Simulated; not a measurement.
**HfS2/HfS2 (1T bilayer): band gap by G0W0 on PBEsol**

Aim: the quasiparticle gap of HfS2/HfS2 (1T bilayer), starting from PBEsol.

Method: PBEsol, then G0W0 on it, plane waves, PAW.

## Step 1: Starting point

The cell holds 6 atoms: 2 Hf and 4 S. Cell: a = 3.640 Å, b = 3.640 Å, c = 44.800 Å, α = 90.0°, β = 90.0°, γ = 120.0°. Regions: layer 1 (HfS2), 3 atoms (1 Hf and 2 S); layer 2 (HfS2), 3 atoms (1 Hf and 2 S). Vacuum lies along c.

The start is a generated structure, not a measured one. At the settings of the band run the largest force is still 0.07 eV/Å. Spin-orbit coupling is left out unless a step names it. The Coulomb interaction is cut off across the vacuum.

The logs state that the PAW files were generated under PBE.

## Step 2: Relaxation

The structure is relaxed first.

This step: DFT, PBEsol-D3(BJ), plane waves, PAW; PAW set soft_1.

File input.yaml:

```yaml
crystal:
  lattice:
    - [3.64, 0.0, 0.0]
    - [-1.82, 3.1523324698, 0.0]
    - [0.0, 0.0, 44.8]
  atoms:
    - { symbol: Hf, position: [0.0, 0.0, 0.4341517857] }
    - { symbol: S, position: [0.3333333333, 0.6666666667, 0.4665178572] }
    - { symbol: S, position: [0.6666666667, 0.3333333333, 0.4017857142] }
    - { symbol: Hf, position: [0.6666666667, 0.3333333333, 0.5658482143] }
    - { symbol: S, position: [0.0, 0.0, 0.5982142858] }
    - { symbol: S, position: [0.3333333333, 0.6666666667, 0.5334821428] }
  periodic: [true, true, false]
kpoints:
  mp_grid: { grid: [6, 6, 1] }
hamiltonian:
  xc: pbesol
  dispersion: d3bj
  pseudopotentials: { kind: paw, paw: { folder: soft_1 }, xc_functional: pbe }
scf:
  occupations: { method: fermi_dirac, width: 0.02 }
relax:
  f_tol: 0.01
  max_steps: 100
  cell: {}
```

Launch:

```console
$ dft run input.yaml --threads 8 --pin off --max-ram 17510MiB --backend cpu --events-out ev --progress --plain --runs-dir out
```

Numbers of over 12 decimals in the logs are rounded to 6 here.

Log:

```text
Engine: dft, aarch64-unknown-linux-gnu
Pseudopotentials: kind: paw
Pseudopotential: Hf, paw, valence charge 26, recommended cutoff 420 eV (normal), soft_1/Hf.paw
Pseudopotential: S, paw, valence charge 6, recommended cutoff 420 eV (normal), soft_1/S.paw
Functional definition: PBEsol
  exchange = pbesol_x
  correlation = pbesol_c
Crystal: 6 atoms, lattice volume = 514.057 Å³
Basis set: ecut = 420 eV, 9893 PW (Γ), exchange–correlation on 50×50×600 points (8 copies of the dense FFT grid, shifted against one another)
Bands: 46, of which v1, the nominal top of the filled ones, is band 38 counted from 1 (37 counted from 0)
Symmetry: 12 space group operations
Space group: P-3m1 (ITA 164), of the structure as read, at distance tolerance 8.0e-5 Å
k-points: 7 of 36
Non-local potential: Hf, projectors of the file, l = 0: 3, l = 1: 2, l = 2: 2, l = 3: 3
Non-local potential: S, projectors of the file, l = 0: 2, l = 1: 2, l = 2: 1
PAW form: soft (Blöchl's): semilocal exchange-correlation on the pseudo side does not see the compensation charge
PAW frozen core: Hf, regenerated for the run's functional, and the local potential with it (the file was generated under x = pbe(κ = 0.804, μ = 0.219515), c = pbe(β = 0.066725))
PAW frozen core: S, regenerated for the run's functional, and the local potential with it (the file was generated under x = pbe(κ = 0.804, μ = 0.219515), c = pbe(β = 0.066725))
PAW one-centre angular grid: Hf, 590 points (default); XC on 64 Gauss nodes
PAW one-centre angular grid: S, 110 points (default); XC on 64 Gauss nodes
Initial density: superposition of atomic densities (neutral atoms: chi_scale 0, normalization atom)
Initial wavefunctions: pseudopotential atomic-orbital guess
Functional: x = pbesol(κ = 0.804, μ = 0.123457), c = pbesol(β = 0.046)
SCF iter   1: F=—  HF=-34749.590058 eV  |F-HF|=—  |Δ(HF+E_count)|=         —  Δρ=2.57e-2  dr2=5.35e0  ethr=3.10e-3  ⟨swp⟩=15.9  Hψ=2159  notcnv=0
preconditioner: auto → Resta (q_TF=auto, 1.984 Å⁻¹)  ε∞=2.2  [insulator: Δε(μ)=1.832 eV  Ē_g=11.451 eV  σ=0.020 eV  W_gap=1.00  n_scr=28 (ndim 8)  ℏωp=12.7 eV  f_vac=0.723  D(μ)=0.00/eV (n_scr^D=0)  ε∞_Penn≈2.2  vacuum switching on, ρ_ref=9.5e-3 e/Å³]
SCF iter   2: F=—  HF=-34748.065756 eV  |F-HF|=—  |Δ(HF+E_count)|=    1.52e0  Δρ=1.01e-2  dr2=6.22e-1  ethr=3.10e-3  ⟨swp⟩=4.6  Hψ=831  notcnv=0  defer=16
SCF iter   3: F=—  HF=-34747.946435 eV  |F-HF|=—  |Δ(HF+E_count)|=   1.19e-1  Δρ=5.06e-3  dr2=1.35e-1  ethr=8.18e-4  ⟨swp⟩=4.0  Hψ=772  notcnv=0  defer=16
SCF iter   4: F=—  HF=-34747.930536 eV  |F-HF|=—  |Δ(HF+E_count)|=   1.59e-2  Δρ=2.16e-3  dr2=1.53e-2  ethr=1.77e-4  ⟨swp⟩=4.0  Hψ=655  notcnv=0  defer=16
SCF iter   5: F=—  HF=-34747.933703 eV  |F-HF|=—  |Δ(HF+E_count)|=   3.17e-3  Δρ=6.57e-4  dr2=1.62e-2  ethr=2.02e-5  ⟨swp⟩=4.1  Hψ=840  notcnv=0  defer=16
SCF iter   6: F=—  HF=-34747.931746 eV  |F-HF|=—  |Δ(HF+E_count)|=   1.96e-3  Δρ=2.09e-4  dr2=5.73e-4  ethr=2.02e-5  ⟨swp⟩=3.4  Hψ=486  notcnv=0  defer=16
SCF iter   7: F=—  HF=-34747.931757 eV  |F-HF|=—  |Δ(HF+E_count)|=   1.14e-5  Δρ=1.26e-4  dr2=6.34e-5  ethr=7.54e-7  ⟨swp⟩=3.3  Hψ=740  notcnv=0  defer=16
SCF iter   8: F=—  HF=-34747.931744 eV  |F-HF|=—  |Δ(HF+E_count)|=   1.30e-5  Δρ=4.44e-5  dr2=1.24e-5  ethr=8.34e-8  ⟨swp⟩=3.0  Hψ=747  notcnv=0  defer=16
SCF iter   9: F=—  HF=-34747.931751 eV  |F-HF|=—  |Δ(HF+E_count)|=   6.95e-6  Δρ=1.08e-5  dr2=8.19e-7  ethr=1.63e-8  ⟨swp⟩=3.0  Hψ=618  notcnv=0  defer=16
SCF iter  10: F=-34747.931753 eV  HF=-34747.931753 eV  |F-HF|=2.66e-8  |Δ(HF+E_count)|=   1.69e-6  Δρ=3.97e-6  dr2=7.98e-8  ethr=1.32e-10  ⟨swp⟩=5.7  Hψ=2038  notcnv=0
SCF 1 converged in 10 iterations: F = -34747.931753 eV  dr2 = 7.98e-8
  greatest PAW one-centre occupation: 0.998 electrons in one spin orbital (limit 2), on the Hf atom at site 3 (counted from 0), in its partial waves of l = 0
relax step   1: F+E_penalty+E_count = -34747.93175305 eV  Δ(F+E_penalty+E_count) = +0.000e0 eV  max|allowed force component| = 5.832e-1 eV/Å  Δτ_max = 0.0000 Å  P = -5.548 N/m  Ω = 514.057 Å³  fix = [c, alpha, beta]  reactions: c -0.000 N/m  (10 SCF iters, dr2 threshold 1.00e-7 eV, accepted)
[...]
relax step   2: F+E_penalty+E_count = -34748.00539980 eV  Δ(F+E_penalty+E_count) = -7.365e-2 eV  max|allowed force component| = 4.375e-1 eV/Å  Δτ_max = 0.1906 Å  P = +2.425 N/m  Ω = 490.968 Å³  energy of the carried Pulay correction = +1.422e-3 eV  fix = [c, alpha, beta]  reactions: c +0.000 N/m  (8 SCF iters, dr2 threshold 6.00e-7 eV, accepted)
[...]
relax step   3: F+E_penalty+E_count = -34748.03143448 eV  Δ(F+E_penalty+E_count) = -2.603e-2 eV  max|allowed force component| = 2.016e-2 eV/Å  Δτ_max = 0.0519 Å  P = -0.174 N/m  Ω = 494.851 Å³  energy of the carried Pulay correction = +1.179e-3 eV  fix = [c, alpha, beta]  reactions: c -0.000 N/m  (7 SCF iters, dr2 threshold 6.00e-7 eV, accepted)
[...]
relax step   4: F+E_penalty+E_count = -34748.03240618 eV  Δ(F+E_penalty+E_count) = -9.717e-4 eV  max|allowed force component| = 1.691e-2 eV/Å  Δτ_max = 0.0386 Å  P = +0.073 N/m  Ω = 493.579 Å³  energy of the carried Pulay correction = +1.258e-3 eV  fix = [c, alpha, beta]  reactions: c +0.000 N/m  (9 SCF iters, dr2 threshold 2.54e-8 eV, accepted)
[...]
relax step   5: F+E_penalty+E_count = -34748.03251185 eV  Δ(F+E_penalty+E_count) = -1.057e-4 eV  max|allowed force component| = 2.789e-3 eV/Å  Δτ_max = 0.0071 Å  P = -0.001 N/m  Ω = 494.162 Å³  energy of the carried Pulay correction = +1.222e-3 eV  fix = [c, alpha, beta]  reactions: c -0.000 N/m  (8 SCF iters, dr2 threshold 1.79e-8 eV, accepted)
[...]
relax step   6: F+E_penalty+E_count = -34748.03133676 eV  Δ(F+E_penalty+E_count) = +1.175e-3 eV  max|allowed force component| = 3.274e-3 eV/Å  Δτ_max = 0.0000 Å  P = -0.006 N/m  Ω = 494.162 Å³  fix = [c, alpha, beta]  reactions: c -0.000 N/m  stress off target by 5.69e-3 N/m on what of the cell is left free  SCF on the basis re-selected at this cell (its energy is not comparable with the rows above)  (9 SCF iters)
basis re-selected at this cell: Δ(F+E_penalty+E_count) = +1.175e-3 eV, ΔP = -0.005 N/m vs the last step (what re-selecting the basis moved, of the pressure what is left beyond the Pulay correction that the steps carried, after the strain that the cell walked since its last selection, with what the two solves' SCF thresholds leave and, on support functions, any second-order correction that the steps lacked; it is no measure of the basis error at this ecutwfc). The dense FFT grid was sized anew with the basis: this SCF ran on 24×24×300 points, the steps before it on 25×25×300, so part of this shift can come from that change (see relax.cell in the input reference). [rest of the remark cut]
SCF converged after 9 iterations
Free energy (F): -34748.031337 eV
Harris-Foulkes:  -34748.031337 eV  (|F-HF|=2.33e-10)
Internal energy: -34748.031337 eV  (E = F + TS)
E sigma→0 (E₀):  -34748.031337 eV
Fermi energy:    -5.791621 eV
--- Per-component energies (eV) ---
  E_band       = -1574.391126
  E_kinetic    = 1236.323502
  E_local      = -375013.223250  (includes V_loc(G=0)·N_el)
  E_nonlocal   = 274.869178
  E_hartree    = 186466.038867
  E_xc         = -881.034432
  E_vxc        = -839.197957  (∫ρ·V_xc dr)
  E_paw        = -17523.441971  (= ΣΔE_a)
  E_vpaw       = -165.240773  (= ΣTr[D̂ρ^β])
  E_aug_tail   = 0.000174  (compensation charges beyond the density's cutoff)
  E_ewald      = 170691.148838
  E_disp       = -1.462152  (pairwise vdW)
  E_core_change = 2.749910  (= ΣΔE_core)
  E_smearing   = -0.000000  (= −TS)
  E_closure    = -0.000000  (closes the sum)
  Σ components = -34748.031337   (vs F -34748.031337, Δ=0.00e0)
--- Forces (eV/Å), atoms counted from 1 ---
  atom   1  Hf    -0.00000000     0.00000000    -0.00052872
  atom   2  S      0.00000000     0.00000000     0.00054180
  atom   3  S     -0.00000000    -0.00000000    -0.00327428
  atom   4  Hf     0.00000000    -0.00000000     0.00052872
  atom   5  S      0.00000000     0.00000000     0.00327428
  atom   6  S      0.00000000    -0.00000000    -0.00054180
  max |Σ_I F_I| component: 1.85e-17 eV/Å
--- 2D stress c σ (N/m, compression-positive) ---
       -0.005686      -0.000000       0.000000
        0.000000      -0.005686      -0.000000
        0.000000      -0.000000      -0.000000
  P = ½ c Tr σ = -0.0057 N/m
--- Relaxed structure (5 steps of the walk, 5 accepted, 1 SCFs on fresh bases) ---
  F+E_penalty+E_count = -34748.03133676 eV   max|allowed force component| = 3.274e-3 eV/Å   (the final SCF, on the basis selected at the relaxed cell)
  cell:  # Å, volume = 494.1623 Å³
    - [3.568868, 0.0, 0]
    - [-1.784434, 3.090730, 0]
    - [0, 0, 44.8]
  atoms:
    - { symbol: Hf, position: [-6.19900065023636e-19, -1.239800130047259e-18, 0.431794] }
    - { symbol: S, position: [0.333333, 0.666667, 0.464128] }
    - { symbol: S, position: [0.666667, 0.333333, 0.399331] }
    - { symbol: Hf, position: [0.666667, 0.333333, 0.568206] }
    - { symbol: S, position: [6.455976560520719e-19, 1.2911953121041526e-18, 0.600669] }
    - { symbol: S, position: [0.333333, 0.666667, 0.535872] }
```

The job ended after 14 s (8 threads of Arm Neoverse V1, shared host; peak memory 1.1 GiB).

The steps of the relaxation:

```csv
step,energy less that of the first step (eV),largest force component (eV/Å),volume (Å³)
1,0.0000,0.5832,514.06
2,-0.0736,0.4375,490.97
3,-0.0997,0.0202,494.85
4,-0.1007,0.0169,493.58
5,-0.1008,0.0028,494.16
6*,-0.0996,0.0033,494.16
```

Relaxation steps marked * repeat the geometry before them on a plane-wave basis chosen anew for their cell, so energy and pressure can jump there.

Forces are held to the 12 operations that the run works with; a distortion that breaks them can't arise in this run.

```csv
cell as run,before,after,change
a (Å),3.640,3.569,-2.0 %
b (Å),3.640,3.569,-2.0 %
```

The atoms that moved most (Å, along periodic axes as changes of fractional coordinates times the final cell, across vacuum about the mean position):

```csv
atom,dx,dy,dz,length
S3,0.000,0.000,-0.110,0.110
S5,0.000,0.000,0.110,0.110
S2,0.000,0.000,-0.107,0.107
S6,0.000,0.000,0.107,0.107
Hf4,0.000,0.000,0.106,0.106
Hf1,0.000,0.000,-0.106,0.106
```

Final coordinates:

```xyz
6
Lattice="3.5689 0.0000 0.0000 -1.7844 3.0907 0.0000 0.0000 0.0000 44.8000" Properties=species:S:1:pos:R:3
Hf    0.0000    0.0000   19.3444
S     0.0000    2.0605   20.7929
S     1.7844    1.0302   17.8900
Hf    1.7844    1.0302   25.4556
S     0.0000    0.0000   26.9100
S     0.0000    2.0605   24.0071
```

## Step 3: Bands along the symmetry lines

Levels along a band path and on the mesh show where this functional puts the band edges.

This step: DFT, PBEsol, plane waves, PAW; PAW set soft_1.

The cell differs from the one that the last finished run ended in (c 44.800 → 41.200 Å).

File input.yaml:

```yaml
crystal:
  lattice:
    - [3.5688678233, 0.0, 0.0]
    - [-1.7844339116, 3.0907301977, 0.0]
    - [0.0, 0.0, 41.2]
  atoms:
    - { symbol: Hf, position: [0.0, 0.0, 0.4258347697] }
    - { symbol: S, position: [0.3333333333, 0.6666666667, 0.4609932661] }
    - { symbol: S, position: [0.6666666667, 0.3333333333, 0.3905343352] }
    - { symbol: Hf, position: [0.6666666667, 0.3333333333, 0.5741652303] }
    - { symbol: S, position: [0.0, 0.0, 0.6094656648] }
    - { symbol: S, position: [0.3333333333, 0.6666666667, 0.5390067339] }
  periodic: [true, true, false]
kpoints:
  mp_grid: { grid: [6, 6, 1] }
  band_path:
    path:
      - [0, 0, 0]
      - [0.5, 0, 0]
      - [0.3333333333333, 0.3333333333333, 0]
      - [0, 0, 0]
    npoints: 10
hamiltonian:
  xc: pbesol
  pseudopotentials: { kind: paw, paw: { folder: soft_1 }, xc_functional: pbe }
scf:
  occupations: { method: fermi_dirac, width: 0.02 }
  n_extra_bands: 6
output:
  eigenvalues: true
  forces: true
  stress: true
  write_density: true
  write_potential: true
  elf: true
  volumetric_format: npy
```

Log:

```text
[...]
Crystal: 6 atoms, lattice volume = 454.453 Å³
Basis set: ecut = 420 eV, 8759 PW (Γ), exchange–correlation on 48×48×576 points (8 copies of the dense FFT grid, shifted against one another)
Bands: 44, of which v1, the nominal top of the filled ones, is band 38 counted from 1 (37 counted from 0)
Symmetry: 12 space group operations
[...]
k-points: 7 of 36
[...]
SCF iter   1: F=—  HF=-34748.141082 eV  |F-HF|=—  |Δ(HF+E_count)|=         —  Δρ=2.69e-2  dr2=4.90e0  ethr=3.10e-3  ⟨swp⟩=17.0  Hψ=2098  notcnv=0
[...]
SCF iter  10: F=-34746.569196 eV  HF=-34746.569196 eV  |F-HF|=8.33e-9  |Δ(HF+E_count)|=   3.52e-7  Δρ=3.04e-6  dr2=3.23e-8  ethr=1.32e-10  ⟨swp⟩=29.3  Hψ=3987  notcnv=0
SCF 1 converged in 10 iterations: F = -34746.569196 eV  dr2 = 3.23e-8
[...]
NSCF: frozen V_eff on 31 k-points
WARN: The input density's exchange-correlation potential varies sharply where the density is thin. Do not read a vacuum level from v_tot or v_xc, or from such a field of the output density. On a cell that repeats whose density bears no net charge and no dipole along the vacuum's axis use v_es (v_loc + v_h of the components); under efield.dipole_correction with no amplitude use v_es + v_field, which holds any external [...]
SCF converged after 10 iterations
Free energy (F): -34746.569196 eV
[...]
Internal energy: -34746.569196 eV  (E = F + TS)
E sigma→0 (E₀):  -34746.569196 eV
Fermi energy:    -5.791691 eV
[...]
--- Forces (eV/Å), atoms counted from 1 ---
  atom   1  Hf     0.00000000    -0.00000000    -0.07222519
  atom   2  S      0.00000000    -0.00000000    -0.03219631
  atom   3  S     -0.00000000     0.00000000    -0.05508497
  atom   4  Hf    -0.00000000     0.00000000     0.07222519
  atom   5  S      0.00000000    -0.00000000     0.05508497
  atom   6  S     -0.00000000     0.00000000     0.03219631
  max |Σ_I F_I| component: 2.78e-17 eV/Å
--- 2D stress c σ (N/m, compression-positive) ---
        2.167857       0.000000       0.000000
        0.000000       2.167857       0.000000
        0.000000       0.000000       0.000000
  P = ½ c Tr σ = 2.1679 N/m
--- Band table (eV; the first three rows and the last of 7) ---
  k-point 0: bands = [... 34 lower, -6.3155, -6.3155, -6.2210, -6.2210, -4.3149, -4.3149, -4.3123, -4.3123, ... 2 higher]
  k-point 1: bands = [... 34 lower, -7.2364, -6.9465, -6.8673, -6.4659, -4.5115, -4.4441, -3.4941, -3.4619, ... 2 higher]
  k-point 2: bands = [... 34 lower, -7.5554, -7.4024, -7.3201, -6.9933, -5.1392, -4.9365, -2.5293, -2.4901, ... 2 higher]
  k-point 6: bands = [... 34 lower, -8.3003, -8.2135, -8.2135, -7.7334, -3.5042, -3.5042, -2.8704, -2.7034, ... 2 higher]
```

Run time: 5 s. Hardware: 8 threads; peak memory 1.2 GiB; 36 s of CPU time.

The column dr2 measures how far the density is from self-consistency, as an energy; F and HF (Harris–Foulkes) agree once it is small.

Numbers from this step:

- filled bands: 38
- gap: 0.8666 eV
- valence top at: Γ
- conduction bottom at: M
- least direct gap: 1.738 eV
- cell height: 41.2 Å
- thickness between outer atoms: 9.020 Å
- ionisation potential (top face): 6.221 eV
- electron affinity (top face): 5.354 eV

Over mesh and path the gap is 0.867 eV, from k = Γ to k = (0.500, 0.000, 0.000). The least direct gap found is 1.738 eV, at k = (0.250, 0.000, 0.000). The program's warnings for this run: xc potential rough in thin density.

The electronic bands at the labelled points (eV, zero at the top of the highest nominally filled band):

```csv
point,band 35,band 36,band 37,band 38,band 39,band 40,band 41,band 42
Γ,-0.09,-0.09,0.00,0.00,1.91,1.91,1.91,1.91
halfway,-1.05,-1.03,-0.97,-0.37,1.37,1.50,3.26,3.30
M,-1.69,-1.18,-1.14,-1.09,0.87,1.12,4.17,4.18
halfway,-2.31,-1.98,-1.65,-1.25,1.83,1.97,3.85,3.90
K,-2.08,-1.99,-1.99,-1.51,2.72,2.72,3.35,3.52
halfway,-1.77,-1.77,-1.00,-0.43,2.14,2.31,2.41,2.62
Γ,-0.09,-0.09,0.00,0.00,1.91,1.91,1.91,1.91
```

Valence density in the ca plane at fractional y = 0.000, with atoms of Hf and S within 0.2 Å of it. It is the smooth field of the valence electrons, not physical close to the nuclei.

Values in e/Å³, 5 rows by 16 columns, each cell a mean:
```
 0  0  0  0  0  0  0  0 11  4  0  0  0  0  0  1
 0  0  0  0  0  0  0  0  0  0  0  0  0  0  0  0
 0  0  0  0  0  0  0  0  0  0  0  0  0  0  0  0
 0  0  0  0  0  0  0  0  1  1  0  0  0  0  0  0
 0  0  0  0  0  0  0  0 18  7  0  0  0  0  0  1
```
Columns run along c (16.0 Å, from fractional 0.21 to 0.60 of the cell), rows up along a (3.6 Å). Atoms in or near the plane, at fractional coordinates: Hf at (0.43, 0.00).

Electrostatic potential energy in the ca plane at fractional y = 0.000, with atoms of Hf and S within 0.2 Å of it. With pseudopotentials it is smooth inside the atoms' cores, unlike the true potential.

Values in eV, 5 rows by 16 columns, each cell a mean:
```
  0   0   0   0   0   0  -1  -9 -32 -27  -4  -1  -1  -2  -4 -14
  0   0   0   0   0   0  -2  -6 -13 -10  -5  -1  -1  -5 -10 -10
  0   0   0   0   0   0  -2  -7  -5  -6  -7  -1  -2  -8 -14 -12
  0   0   0   0   0   0  -1  -6 -19 -15  -4  -1  -1  -4  -8  -9
  0   0   0   0   0   0  -1 -10 -32 -29  -5  -1  -1  -2  -3 -17
```
Columns run along c (16.0 Å, from fractional 0.21 to 0.60 of the cell; values clipped at the 3rd and 97th percentile), rows up along a (3.6 Å). Atoms in or near the plane, at fractional coordinates: Hf at (0.43, 0.00).

(Part 1 of 2 ends here.)

[Paths, hosts, dates, memory and timing lines, banners, echoed tables and standing remarks are left out of the program output.]

[Logs are printed without paths, hosts, clocks, repeated set-up lines and the standing remarks that a program may print on its own settings, such as how far it seeks lower states.]

[Runs of the session that timed out or met a known fault of the program may be left out.]

[Cells called generated may have been cut or substituted from an entry of the Crystallography Open Database or the Materials Project.]

[Hosts, paths, dates, database ids (printed as entryN), source tags and the programs' standing remarks are cut or masked in the printed files.]
